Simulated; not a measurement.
# The I–V curve of a HfB2/Li2O/ZrB2 junction

What current flows through HfB2/Li2O/ZrB2, and is the curve linear and symmetric? The lower electrode is HfB2 AlB2(0001), the upper one ZrB2 AlB2(0001); the barrier is Li2O fluorite(111) (whole trilayers). In the first transport cell, after relaxation, the nearest pair of electrode and barrier is Hf–Li at 3.40 Å, at a slant, at the lower face and B–Li at 2.59 Å, along the normal, at the upper one. All share a net of side 3.274 Å, which strains the lower electrode by +3.9 %, the upper one by +3.0 % and the barrier by +0.0 %, against typed lattice constants near PBE's. The first steps treat the bulk electrodes alone.

Main program and level: unnamed code; PBE DFT, plane waves, PAW files, in the first sound run; inputs show where later runs differ.

## (1) The starting structure

It takes space group P6/mmm (No. 191, hexagonal). Conventional cell: a = 3.274 Å, b = 3.274 Å, c = 3.394 Å, α = 90.00°, β = 90.00°, γ = 120.00°. Nearest to Hf lie 12 B at 2.54 Å. Nearest to B lie 3 B at 1.89 Å and 6 Hf at 2.54 Å. Farther neighbours are not listed.

As a file:

```cif
data_structure
_symmetry_space_group_name_H-M 'P6/mmm'
_symmetry_Int_Tables_number 191
_cell_length_a 3.2740
_cell_length_b 3.2740
_cell_length_c 3.3938
_cell_angle_alpha 90.000
_cell_angle_beta 90.000
_cell_angle_gamma 120.000
_cell_volume 31.50
loop_
_atom_site_label
_atom_site_type_symbol
_atom_site_symmetry_multiplicity
_atom_site_Wyckoff_symbol
_atom_site_fract_x
_atom_site_fract_y
_atom_site_fract_z
_atom_site_occupancy
Hf1 Hf 1 a 0.00000 0.00000 0.00000 1
B1 B 2 d 0.33333 0.66667 0.50000 1
```

## (2) The strained electrode, electrode HfB2 AlB2(0001)

The electrode is held to the junction's net and relaxed along the normal; its spacing is used for the ideal lead layers.

Contents of input.yaml:

```yaml
crystal:
  lattice:
    - [3.274, 0.0, 0.0]
    - [-1.637, 2.835367172, 0.0]
    - [0.0, 0.0, 3.3938311111]
  atoms:
    - { symbol: Hf, position: [0.0, 0.0, 0.0] }
    - { symbol: B, position: [0.3333333333, 0.6666666667, 0.5] }
    - { symbol: B, position: [0.6666666667, 0.3333333333, 0.5] }
kpoints:
  mp_grid: { grid: [12, 12, 9] }
scf:
  occupations: { method: fermi_dirac, width: 0.1 }
  max_iter: 150
hamiltonian:
  xc: pbe
relax:
  f_tol: 0.01
  max_steps: 40
  cell: { fix: [a, b, angles] }
```

Started as:

```
dft run input.yaml --threads 4 --pin off --max-ram 16384MiB --backend cpu --events-out ev --progress --plain --runs-dir out
```

Numbers of over 12 decimals in the logs are rounded to 6 here.

What it wrote:

```text
Engine: dft, aarch64-unknown-linux-gnu
Pseudopotentials: kind: paw
Pseudopotential: Hf, paw, valence charge 26, recommended cutoff 420 eV (normal), Hf.paw
Pseudopotential: B, paw, valence charge 3, recommended cutoff 420 eV (normal), B.paw
Functional definition: PBE
  parameter kappa = 0.804
  parameter beta = 0.066725
  exchange = pbe_x(kappa = kappa, mu = beta*pi^2/3)
  correlation = pbe_c(beta = beta)
Crystal: 3 atoms, lattice volume = 31.505 Å³
Basis set: ecut = 420 eV, 635 PW (Γ), exchange–correlation on 48×48×48 points (8 copies of the dense FFT grid, shifted against one another)
Bands: 20, of which v1, the nominal top of the filled ones, is band 16 counted from 1 (15 counted from 0)
Symmetry: 24 space group operations
Space group: P6/mmm (ITA 191), of the structure as read, at distance tolerance 3.2e-5 Å
k-points: 95 of 1296
Non-local potential: Hf, projectors of the file, l = 0: 3, l = 1: 2, l = 2: 2, l = 3: 3
Non-local potential: B, projectors of the file, l = 0: 2, l = 1: 2, l = 2: 1
PAW form: soft (Blöchl's): semilocal exchange-correlation on the pseudo side does not see the compensation charge
PAW one-centre angular grid: Hf, 590 points (default); XC on 64 Gauss nodes
PAW one-centre angular grid: B, 110 points (default); XC on 64 Gauss nodes
Initial density: superposition of atomic densities (neutral atoms: chi_scale 0, normalization atom), corrected by the library's trained network
Initial wavefunctions: pseudopotential atomic-orbital guess
Functional: x = pbe(κ = 0.804, μ = 0.219515), c = pbe(β = 0.066725)
SCF iter   1: F=—  HF=-16036.051016 eV  |F-HF|=—  |Δ(HF+E_count)|=         —  Δρ=2.49e-3  dr2=2.86e-3  ethr=1.77e-3  ⟨swp⟩=4.0  Hψ=7339  notcnv=0
preconditioner: auto → none  [metal: Δε(μ)=0.027 eV  Ē_g=17.241 eV  σ=0.100 eV  W_gap=0.07  n_scr=8 (ndim 8)  ℏωp=36.2 eV  f_vac=0.000  D(μ)=0.31/eV (n_scr^D=0)  sad-step TF]
SCF iter   2: F=—  HF=-16036.050569 eV  |F-HF|=—  |Δ(HF+E_count)|=   4.48e-4  Δρ=1.44e-3  dr2=1.05e-3  ethr=8.92e-6  ⟨swp⟩=2.0  Hψ=3051  notcnv=0
SCF iter   3: F=—  HF=-16036.050270 eV  |F-HF|=—  |Δ(HF+E_count)|=   2.99e-4  Δρ=1.55e-4  dr2=8.83e-6  ethr=3.27e-6  ⟨swp⟩=2.0  Hψ=2509  notcnv=0
SCF iter   4: F=—  HF=-16036.050289 eV  |F-HF|=—  |Δ(HF+E_count)|=   1.94e-5  Δρ=9.91e-5  dr2=4.49e-6  ethr=2.76e-8  ⟨swp⟩=2.1  Hψ=3482  notcnv=0
SCF iter   5: F=—  HF=-16036.050287 eV  |F-HF|=—  |Δ(HF+E_count)|=   2.37e-6  Δρ=2.85e-5  dr2=4.66e-7  ethr=1.40e-8  ⟨swp⟩=2.0  Hψ=3372  notcnv=0
SCF iter   6: F=-16036.050287 eV  HF=-16036.050287 eV  |F-HF|=2.86e-8  |Δ(HF+E_count)|=   1.30e-7  Δρ=8.59e-6  dr2=3.16e-8  ethr=3.13e-10  ⟨swp⟩=4.6  Hψ=7373  notcnv=0
SCF 1 converged in 6 iterations: F = -16036.050287 eV  dr2 = 3.16e-8
  greatest PAW one-centre occupation: 0.998 electrons in one spin orbital (limit 2), on the Hf atom at site 0 (counted from 0), in its partial waves of l = 0
relax step   1: F+E_penalty+E_count = -16036.05028657 eV  Δ(F+E_penalty+E_count) = +0.000e0 eV  max|allowed force component| = 1.665e-16 eV/Å  Δτ_max = 0.0000 Å  P = -12.790 GPa  Ω = 31.505 Å³  fix = [a, b, alpha, beta, gamma]  reactions: a -20.253, b -20.253 GPa  (6 SCF iters, dr2 threshold 1.00e-7 eV, accepted)
Crystal: 3 atoms, lattice volume = 31.831 Å³
Initial density: handed on by an earlier stage of this run
Initial wavefunctions: those handed on with the density
iter 1 solved again at ethr=1.18e-6 eV; its pass at ethr=3.10e-3 eV (dr2=3.76e-4 eV) is discarded
SCF iter   1: F=—  HF=-16036.050181 eV  |F-HF|=—  |Δ(HF+E_count)|=         —  Δρ=9.86e-4  dr2=3.86e-4  ethr=1.18e-6  ⟨swp⟩=2.0  Hψ=10535  notcnv=0
preconditioner: auto → none  [metal: Δε(μ)=0.127 eV  Ē_g=17.231 eV  σ=0.100 eV  W_gap=0.31  n_scr=8 (ndim 8)  ℏωp=36.0 eV  f_vac=0.000  D(μ)=0.29/eV (n_scr^D=0)]
SCF iter   2: F=—  HF=-16036.050063 eV  |F-HF|=—  |Δ(HF+E_count)|=   1.19e-4  Δρ=3.93e-4  dr2=4.90e-5  ethr=1.18e-6  ⟨swp⟩=2.0  Hψ=3326  notcnv=0
SCF iter   3: F=—  HF=-16036.050068 eV  |F-HF|=—  |Δ(HF+E_count)|=   5.65e-6  Δρ=1.84e-4  dr2=5.68e-6  ethr=1.53e-7  ⟨swp⟩=2.0  Hψ=3056  notcnv=0
SCF iter   4: F=—  HF=-16036.050068 eV  |F-HF|=—  |Δ(HF+E_count)|=   7.17e-7  Δρ=7.68e-5  dr2=9.12e-7  ethr=1.78e-8  ⟨swp⟩=2.0  Hψ=3413  notcnv=0
SCF iter   5: F=-16036.050068 eV  HF=-16036.050068 eV  |F-HF|=3.67e-8  |Δ(HF+E_count)|=   1.56e-7  Δρ=1.70e-5  dr2=2.42e-8  ethr=9.37e-10  ⟨swp⟩=4.4  Hψ=7090  notcnv=0
SCF 2 converged in 5 iterations: F = -16036.050068 eV  dr2 = 2.42e-8
relax step   2: F+E_penalty+E_count = -16036.05006780 eV  Δ(F+E_penalty+E_count) = +2.188e-4 eV  max|allowed force component| = 2.837e-16 eV/Å  Δτ_max = 0.0000 Å  P = -14.780 GPa  Ω = 31.831 Å³  energy of the carried Pulay correction = -3.580e-4 eV  fix = [a, b, alpha, beta, gamma]  reactions: a -21.189, b -21.189 GPa  (5 SCF iters, dr2 threshold 3.00e-7 eV, accepted)
Crystal: 3 atoms, lattice volume = 31.675 Å³
iter 1 solved again at ethr=2.37e-7 eV; its pass at ethr=3.10e-3 eV (dr2=7.59e-5 eV) is discarded
SCF iter   1: F=—  HF=-16036.051222 eV  |F-HF|=—  |Δ(HF+E_count)|=         —  Δρ=4.57e-4  dr2=8.23e-5  ethr=2.37e-7  ⟨swp⟩=2.2  Hψ=10452  notcnv=0
preconditioner: auto → none  [metal: Δε(μ)=0.082 eV  Ē_g=17.228 eV  σ=0.100 eV  W_gap=0.20  n_scr=8 (ndim 8)  ℏωp=36.1 eV  f_vac=0.000  D(μ)=0.30/eV (n_scr^D=0)]
SCF iter   2: F=—  HF=-16036.051216 eV  |F-HF|=—  |Δ(HF+E_count)|=   5.84e-6  Δρ=1.78e-4  dr2=9.78e-6  ethr=2.37e-7  ⟨swp⟩=2.0  Hψ=3335  notcnv=0
SCF iter   3: F=—  HF=-16036.051213 eV  |F-HF|=—  |Δ(HF+E_count)|=   2.45e-6  Δρ=8.39e-5  dr2=1.20e-6  ethr=3.06e-8  ⟨swp⟩=2.0  Hψ=3056  notcnv=0
SCF iter   4: F=-16036.051213 eV  HF=-16036.051213 eV  |F-HF|=1.78e-8  |Δ(HF+E_count)|=   2.20e-7  Δρ=3.17e-5  dr2=1.21e-7  ethr=9.37e-10  ⟨swp⟩=4.7  Hψ=7333  notcnv=0
SCF 3 converged in 4 iterations: F = -16036.051213 eV  dr2 = 1.21e-7
relax step   3: F+E_penalty+E_count = -16036.05121307 eV  Δ(F+E_penalty+E_count) = -1.145e-3 eV  max|allowed force component| = 2.837e-16 eV/Å  Δτ_max = 0.0000 Å  P = -13.843 GPa  Ω = 31.675 Å³  energy of the carried Pulay correction = -1.869e-4 eV  fix = [a, b, alpha, beta, gamma]  reactions: a -20.752, b -20.752 GPa  (4 SCF iters, dr2 threshold 3.00e-7 eV, accepted)
Initial wavefunctions: pseudopotential atomic-orbital guess (no wavefunctions were taken with the density)
iter 1 solved again at ethr=4.25e-9 eV; its pass at ethr=3.10e-3 eV (dr2=1.36e-6 eV) is discarded
SCF iter   1: F=—  HF=-16036.051386 eV  |F-HF|=—  |Δ(HF+E_count)|=         —  Δρ=3.27e-5  dr2=1.24e-7  ethr=4.25e-9  ⟨swp⟩=4.0  Hψ=13901  notcnv=0
preconditioner: auto → none  [metal: Δε(μ)=0.082 eV  Ē_g=17.232 eV  σ=0.100 eV  W_gap=0.20  n_scr=8 (ndim 8)  ℏωp=36.1 eV  f_vac=0.000  D(μ)=0.30/eV (n_scr^D=0)]
SCF iter   2: F=—  HF=-16036.051407 eV  |F-HF|=—  |Δ(HF+E_count)|=   2.09e-5  Δρ=1.73e-5  dr2=3.72e-8  ethr=3.88e-10  ⟨swp⟩=2.0  Hψ=3422  notcnv=0
SCF iter   3: F=—  HF=-16036.051407 eV  |F-HF|=—  |Δ(HF+E_count)|=   3.74e-8  Δρ=7.02e-6  dr2=2.70e-8  ethr=1.16e-10  ⟨swp⟩=2.0  Hψ=3335  notcnv=0
SCF iter   4: F=—  HF=-16036.051407 eV  |F-HF|=—  |Δ(HF+E_count)|=   1.11e-8  Δρ=1.41e-6  dr2=2.39e-10  ethr=8.45e-11  ⟨swp⟩=2.0  Hψ=3428  notcnv=0
SCF iter   5: F=-16036.051407 eV  HF=-16036.051407 eV  |F-HF|=1.82e-11  |Δ(HF+E_count)|=  2.26e-10  Δρ=3.23e-7  dr2=1.61e-11  ethr=1.00e-12  ⟨swp⟩=6.2  Hψ=9613  notcnv=0
SCF 4 converged in 5 iterations: F = -16036.051407 eV  dr2 = 1.61e-11
relax step   4: F+E_penalty+E_count = -16036.05140731 eV  Δ(F+E_penalty+E_count) = -1.942e-4 eV  max|allowed force component| = 2.035e-16 eV/Å  Δτ_max = 0.0000 Å  P = -13.836 GPa  Ω = 31.675 Å³  fix = [a, b, alpha, beta, gamma]  reactions: a -20.748, b -20.748 GPa  stress off target by 1.20e-2 GPa on what of the cell is left free  SCF on the basis re-selected at this cell (its energy is not comparable with the rows above)  (5 SCF iters)
basis re-selected at this cell: Δ(F+E_penalty+E_count) = -1.942e-4 eV, ΔP = +0.007 GPa vs the last step (what re-selecting the basis moved, of the pressure what is left beyond the Pulay correction that the steps carried, after the strain that the cell walked since its last selection, with what the two solves' SCF thresholds leave and, on support functions, any second-order correction that the steps lacked; it is no m [...]
SCF converged after 5 iterations
Free energy (F): -16036.051407 eV
Harris-Foulkes:  -16036.051407 eV  (|F-HF|=1.82e-11)
Internal energy: -16036.041347 eV  (E = F + TS)
E sigma→0 (E₀):  -16036.046377 eV
Entropy (-TS):   -0.010061 eV (-3.354 meV/atom)
Fermi energy:    19.266423 eV
--- Per-component energies (eV) ---
  E_band       = 85.483441
  E_kinetic    = 519.287821
  E_local      = -5421.911382  (includes V_loc(G=0)·N_el)
  E_nonlocal   = -1222.661396
  E_hartree    = 2567.849611
  E_xc         = -364.765237
  E_vxc        = -343.377620  (∫ρ·V_xc dr)
  E_paw        = -7084.383405  (= ΣΔE_a)
  E_vpaw       = 1418.446892  (= ΣTr[D̂ρ^β])
  E_aug_tail   = -0.000009  (compensation charges beyond the density's cutoff)
  E_ewald      = -5029.457350
  E_smearing   = -0.010061  (= −TS)
  E_closure    = -0.000000  (closes the sum)
  Σ components = -16036.051407   (vs F -16036.051407, Δ=0.00e0)
--- Forces (eV/Å), atoms counted from 1 ---
  atom   1  Hf    -0.00000000     0.00000000     0.00000000
  atom   2  B     -0.00000000    -0.00000000    -0.00000000
  atom   3  B      0.00000000     0.00000000     0.00000000
  max |Σ_I F_I| component: 3.70e-17 eV/Å
--- Stress (GPa, compression-positive) ---
      -20.747812       0.000000      -0.000000
        0.000000     -20.747812      -0.000000
       -0.000000      -0.000000      -0.012043
  P = ⅓ Tr σ = -13.8359 GPa (-138.359 kbar)
--- Relaxed structure (3 steps of the walk, 3 accepted, 1 SCFs on fresh bases) ---
  F+E_penalty+E_count = -16036.05140731 eV   max|allowed force component| = 2.035e-16 eV/Å   (the final SCF, on the basis selected at the relaxed cell)
  cell:  # Å, volume = 31.6748 Å³
    - [3.274000, 0, 0.0]
    - [-1.637000, 2.835367, 0.0]
    - [0.0, 0.0, 3.412133]
  atoms:
    - { symbol: Hf, position: [0, 0, 0] }
    - { symbol: B, position: [0.333333, 0.666667, 0.5] }
    - { symbol: B, position: [0.666667, 0.333333, 0.5] }
```

The job ended after 3.9 s (4 threads of Arm Neoverse V1, shared host; peak memory 0.38 GiB).

Relaxation path:

```csv
step,energy less that of the first step (eV),largest force component (eV/Å),pressure (GPa),volume (Å³)
1,0.0000,0.0000,-12.79,31.50
2,0.0002,0.0000,-14.78,31.83
3,-0.0009,0.0000,-13.84,31.67
4*,-0.0011,0.0000,-13.84,31.67
```

Relaxation steps marked * repeat the geometry before them on a plane-wave basis chosen anew for their cell, so energy and pressure can jump there.

The run keeps the 24 symmetry operations that it works with, so distortions that break them were not tested.

```csv
"conventional cell, symmetrised",before,after,change
a (Å),3.274,3.274,+0.0 %
b (Å),3.274,3.274,+0.0 %
c (Å),3.394,3.412,+0.5 %
volume (Å³/atom),10.50,10.56,+0.5 %
```

Final coordinates:

```xyz
3
Lattice="3.2740 0.0000 0.0000 -1.6370 2.8354 0.0000 0.0000 0.0000 3.4121" Properties=species:S:1:pos:R:3 pbc="T T T"
Hf    0.0000    0.0000    0.0000
B     0.0000    1.8902    1.7061
B     1.6370    0.9451    1.7061
```

Numbers from this step:

* free energy: -16036.0514 eV
* Fermi energy: 19.27 eV
* pressure: -13.84 GPa

The cell grew by 0.5 % in volume.

## (3) The strained electrode, electrode ZrB2 AlB2(0001)

System of this step: ZrB2. It takes space group P6/mmm (No. 191, hexagonal). Conventional cell: a = 3.274 Å, b = 3.274 Å, c = 3.477 Å, α = 90.00°, β = 90.00°, γ = 120.00°. Zr has 12 B at 2.57 Å nearest. Nearest to B lie 3 B at 1.89 Å and 6 Zr at 2.57 Å. Farther neighbours are not listed.

The electrode is held to the junction's net and relaxed along the normal; its spacing is used for the ideal lead layers.

input.yaml, the sections that differ from step 2:

```yaml
crystal:
  lattice:
    - [3.274, 0.0, 0.0]
    - [-1.637, 2.835367172, 0.0]
    - [0.0, 0.0, 3.4765440252]
  atoms:
    - { symbol: Zr, position: [0.0, 0.0, 0.0] }
    - { symbol: B, position: [0.3333333333, 0.6666666667, 0.5] }
    - { symbol: B, position: [0.6666666667, 0.3333333333, 0.5] }
# kpoints, scf, hamiltonian, relax: as in step 2
```

What it wrote:

```text
[...]
Crystal: 3 atoms, lattice volume = 32.273 Å³
Basis set: ecut = 420 eV, 635 PW (Γ), exchange–correlation on 48×48×48 points (8 copies of the dense FFT grid, shifted against one another)
Bands: 13, of which v1, the nominal top of the filled ones, is band 9 counted from 1 (8 counted from 0)
Symmetry: 24 space group operations
[...]
k-points: 95 of 1296
[...]
SCF iter   1: F=—  HF=-4498.622689 eV  |F-HF|=—  |Δ(HF+E_count)|=         —  Δρ=1.90e-3  dr2=1.31e-3  ethr=1.77e-3  ⟨swp⟩=4.7  Hψ=5976  notcnv=0
[...]
SCF iter   6: F=-4498.622489 eV  HF=-4498.622489 eV  |F-HF|=1.26e-9  |Δ(HF+E_count)|=   4.30e-8  Δρ=2.77e-6  dr2=2.24e-9  ethr=5.56e-10  ⟨swp⟩=4.0  Hψ=4167  notcnv=0
SCF 1 converged in 6 iterations: F = -4498.622489 eV  dr2 = 2.24e-9
[...]
relax step   1: F+E_penalty+E_count = -4498.62248858 eV  Δ(F+E_penalty+E_count) = +0.000e0 eV  max|allowed force component| = 1.357e-16 eV/Å  Δτ_max = 0.0000 Å  P = -10.377 GPa  Ω = 32.273 Å³  fix = [a, b, alpha, beta, gamma]  reactions: a -15.837, b -15.837 GPa  (6 SCF iters, dr2 threshold 1.00e-7 eV, accepted)
Crystal: 3 atoms, lattice volume = 32.365 Å³
[...]
SCF iter   4: F=-4498.622371 eV  HF=-4498.622371 eV  |F-HF|=8.15e-9  |Δ(HF+E_count)|=   4.14e-8  Δρ=1.78e-5  dr2=5.05e-8  ethr=1.67e-9  ⟨swp⟩=3.9  Hψ=3542  notcnv=0
SCF 2 converged in 4 iterations: F = -4498.622371 eV  dr2 = 5.05e-8
relax step   2: F+E_penalty+E_count = -4498.62237102 eV  Δ(F+E_penalty+E_count) = +1.176e-4 eV  max|allowed force component| = 2.405e-16 eV/Å  Δτ_max = 0.0000 Å  P = -10.929 GPa  Ω = 32.365 Å³  energy of the carried Pulay correction = -1.065e-4 eV  fix = [a, b, alpha, beta, gamma]  (4 SCF iters, dr2 threshold 3.00e-7 eV, rejected (line search))
Crystal: 3 atoms, lattice volume = 32.317 Å³
[...]
SCF iter   6: F=-4498.622512 eV  HF=-4498.622512 eV  |F-HF|=1.82e-12  |Δ(HF+E_count)|=  2.09e-11  Δρ=8.57e-8  dr2=8.46e-13  ethr=1.00e-12  ⟨swp⟩=5.4  Hψ=5123  notcnv=0
SCF 3 converged in 6 iterations: F = -4498.622512 eV  dr2 = 8.46e-13
relax step   3: F+E_penalty+E_count = -4498.62251198 eV  Δ(F+E_penalty+E_count) = -2.340e-5 eV  max|allowed force component| = 8.018e-17 eV/Å  Δτ_max = 0.0000 Å  P = -10.646 GPa  Ω = 32.317 Å³  energy of the carried Pulay correction = -5.160e-5 eV  fix = [a, b, alpha, beta, gamma]  reactions: a -15.967, b -15.967 GPa  (6 SCF iters, accepted)
[...]
SCF iter   1: F=—  HF=-4498.622554 eV  |F-HF|=—  |Δ(HF+E_count)|=         —  Δρ=8.59e-6  dr2=1.04e-9  ethr=6.67e-8  ⟨swp⟩=3.1  Hψ=9541  notcnv=0
eigensolver tolerance schedule: the retry pair's looser diagonalisation over-reported the residual by 11587.34 of it (diagonalisation noise at 0.33 of the residual, at the tolerance the schedule requests for it); recorded, not acted on — ethr = c·dr2/N_el stays at c = 1.0e-1
[...]
SCF iter   2: F=—  HF=-4498.622559 eV  |F-HF|=—  |Δ(HF+E_count)|=   4.94e-6  Δρ=4.32e-6  dr2=2.88e-10  ethr=5.75e-12  ⟨swp⟩=3.0  Hψ=2684  notcnv=0
[...]
SCF iter   4: F=-4498.622559 eV  HF=-4498.622559 eV  |F-HF|=5.46e-12  |Δ(HF+E_count)|=  3.50e-10  Δρ=2.12e-7  dr2=1.13e-11  ethr=1.00e-12  ⟨swp⟩=5.3  Hψ=4734  notcnv=0
SCF 4 converged in 4 iterations: F = -4498.622559 eV  dr2 = 1.13e-11
relax step   4: F+E_penalty+E_count = -4498.62255859 eV  Δ(F+E_penalty+E_count) = -4.661e-5 eV  max|allowed force component| = 2.159e-16 eV/Å  Δτ_max = 0.0000 Å  P = -10.644 GPa  Ω = 32.317 Å³  fix = [a, b, alpha, beta, gamma]  reactions: a -15.967, b -15.967 GPa  stress off target by 1.38e-3 GPa on what of the cell is left free  SCF on the basis re-selected at this cell (its energy is not comparable with the rows above)  (4 SCF iters)
[...]
SCF converged after 4 iterations
Free energy (F): -4498.622559 eV
[...]
Internal energy: -4498.612576 eV  (E = F + TS)
E sigma→0 (E₀):  -4498.617567 eV
Entropy (-TS):   -0.009982 eV (-3.327 meV/atom)
Fermi energy:    15.014358 eV
[...]
--- Stress (GPa, compression-positive) ---
      -15.966622      -0.000000       0.000000
        0.000000     -15.966622       0.000000
        0.000000       0.000000       0.001376
  P = ⅓ Tr σ = -10.6440 GPa (-106.440 kbar)
--- Relaxed structure (3 steps of the walk, 2 accepted, 1 SCFs on fresh bases) ---
[...]
cell:  # Å, volume = 32.3172 Å³
    - [3.274000, 0, 0.0]
    - [-1.637000, 2.835367, 0.0]
    - [0.0, 0.0, 3.481334]
  atoms:
    - { symbol: Zr, position: [0, 0, 0.0] }
    - { symbol: B, position: [0.333333, 0.666667, 0.5] }
    - { symbol: B, position: [0.666667, 0.333333, 0.5] }
```

The job ended after 3.1 s (4 threads; peak memory 0.36 GiB; 9.5 s of CPU time).

Relaxation path:

```csv
step,energy less that of the first step (eV),largest force component (eV/Å),pressure (GPa),volume (Å³)
1,0.0000,0.0000,-10.38,32.27
2,0.0001,0.0000,-10.93,32.36
3,0.0000,0.0000,-10.65,32.32
4*,-0.0001,0.0000,-10.64,32.32
```

Relaxation steps marked * repeat the geometry before them on a plane-wave basis chosen anew for their cell, so energy and pressure can jump there. Relaxation step 2 was tried and not accepted.

The run keeps the 24 symmetry operations that it works with, so distortions that break them were not tested.

```csv
"conventional cell, symmetrised",before,after,change
a (Å),3.274,3.274,+0.0 %
b (Å),3.274,3.274,+0.0 %
c (Å),3.477,3.481,+0.1 %
volume (Å³/atom),10.76,10.77,+0.1 %
```

Final coordinates:

```cif
data_structure
_symmetry_space_group_name_H-M 'P 1'
_symmetry_Int_Tables_number 1
_cell_length_a 3.2740
_cell_length_b 3.2740
_cell_length_c 3.4813
_cell_angle_alpha 90.000
_cell_angle_beta 90.000
_cell_angle_gamma 120.000
_cell_volume 32.32
loop_
_atom_site_label
_atom_site_type_symbol
_atom_site_fract_x
_atom_site_fract_y
_atom_site_fract_z
_atom_site_occupancy
Zr1 Zr 0.00000 0.00000 0.00000 1
B2 B 0.33333 0.66667 0.50000 1
B3 B 0.66667 0.33333 0.50000 1
```

This step gave:

```
free energy  : -4498.6226 eV
Fermi energy : 15.01 eV
pressure     : -10.64 GPa
```

The cell grew by 0.1 % in volume.

[end of part 1 of 4]

[Logs are printed without paths, hosts, clocks, repeated set-up lines and the standing remarks that a program may print on its own settings, such as how far it seeks lower states.]

[Hosts, paths, dates, database ids (printed as entryN), source tags and the programs' standing remarks are cut or masked in the printed files.]
